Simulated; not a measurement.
Computed results, one entry a study.

Tc of BaAgPt in the AlB2 type from its phonons. Symmetry: P-6m2, No. 187, hexagonal system. Conventional cell: a = 4.703 Å, b = 4.703 Å, c = 4.364 Å, α = 90.00°, β = 90.00°, γ = 120.00°. Nearest to Ba lie 6 Pt at 3.48 Å and 6 Ag at 3.48 Å. Ag has 3 Pt at 2.72 Å and 6 Ba at 3.48 Å nearest. Nearest to Pt lie 3 Ag at 2.72 Å and 6 Ba at 3.48 Å. Farther neighbours are not listed. The calculation used DFT PBE, scalar-relativistic, plane waves, PAW; PAW set soft_1, with cutoff 420 eV, 6×6×6 k-mesh, Methfessel-Paxton occupations, smearing width 0.2 eV, 12×12×12 scattering mesh, 3×3×2 q-mesh, PAW set soft 1 in one of its runs. The meshes are q 3×3×2, k 6×6×6, scattering 12×12×12, the coupling constant λ is 0.229 and the log mean phonon energy ħω_log is 7.09 meV. It took 9 runs, 27 min in all on 4 threads of Intel Xeon Platinum 8488C (Sapphire Rapids), shared host (the runs of this entry). In the last run (PBE, q 3×3×2, k 6×6×6, scattering 12×12×12), with λ = 0.23 and ħω_log = 7.09 meV, Tc at μ* = 0.13 is under 1 mK by the formulas. In that run Allen and Dynes's formula gives no transition above 0.05 K at μ* = 0.10 or more. The structure was built from a prototype and need not be the compound's stable phase. The resistivity is not converged: the component that moves most changes by 20 % between the two finest meshes at 300 K. No spin–orbit coupling, which matters for Pt. The structure is a hand-built model. By the run's own test λ is not converged in the fine mesh: it moves by 5 % between the two finest. The run's transport test calls it not converged in the mesh; ρ(300 K) moves by 20 % in the component that moves most. The compound is a prototype filled by a generator; whether it can be made, and whether it orders so, was not tested. μ* is a typed number, phonons are harmonic, and spin fluctuations are left out; with λ this near or under μ*(1 + 0.62 λ), the formulas give Tc only to its order of magnitude, or none.

[Hosts, paths, dates, database ids (printed as entryN), source tags and the programs' standing remarks are cut or masked in the printed files.]
